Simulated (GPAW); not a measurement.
# Calculated records

```
The basis that the transmission of a Mo chain with two C atoms in line needs
1.0
     9.00000    0.00000    0.00000
     0.00000    9.00000    0.00000
     0.00000    0.00000   33.98980
Mo C
14 2
Direct
  0.50000 0.50000 0.03310
  0.50000 0.50000 0.09929
  0.50000 0.50000 0.16549
  0.50000 0.50000 0.23169
  0.50000 0.50000 0.29788
  0.50000 0.50000 0.36408
  0.50000 0.50000 0.43028
  0.50000 0.50000 0.56972
  0.50000 0.50000 0.63592
  0.50000 0.50000 0.70212
  0.50000 0.50000 0.76831
  0.50000 0.50000 0.83451
  0.50000 0.50000 0.90071
  0.50000 0.50000 0.96690
  0.50000 0.50000 0.48117
  0.50000 0.50000 0.51883
# method: GPAW LCAO, PAW setups; Landauer transmission from Green's functions with principal layers (ASE), zero bias (and 1 further level or step)
# program: GPAW 26.7.0
# settings of one run: DZP basis, PBE, grid spacing 0.2 Å, smearing width 0.1 eV, energies (-3, 3, 0.075) eV, broadening 0.0001 eV, 1×1×3 SCF mesh, 10 k-points along the leads, period 11.25 Å, temperature 500 K, bias (0.1, 0.2, 0.5, 1, 1.5, 2) V
# cost: 6 runs, 22 min in all on 1 thread of Arm Neoverse V1, shared host (the runs of this entry)
# notes: The geometry was built from estimated bond lengths and not relaxed, so the numbers describe this model structure. The run had no spin polarisation, so a magnetic state, which chains and small molecules with open shells often have, wasn’t tested. The currents use the zero-bias T(E) throughout, which holds only while the bias is small against the distance to the nearest feature.
# conductance: 2.11 G₀
# transmission at the Fermi level, mean of the spins: 2.11
# thermopower: about 0 (under 1.5 μV/K)
```

[Logs are printed without paths, hosts, clocks, repeated set-up lines and the standing remarks that a program may print on its own settings, such as how far it seeks lower states.]

[Hosts, paths, dates, database ids (printed as entryN), source tags and the programs' standing remarks are cut or masked in the printed files.]
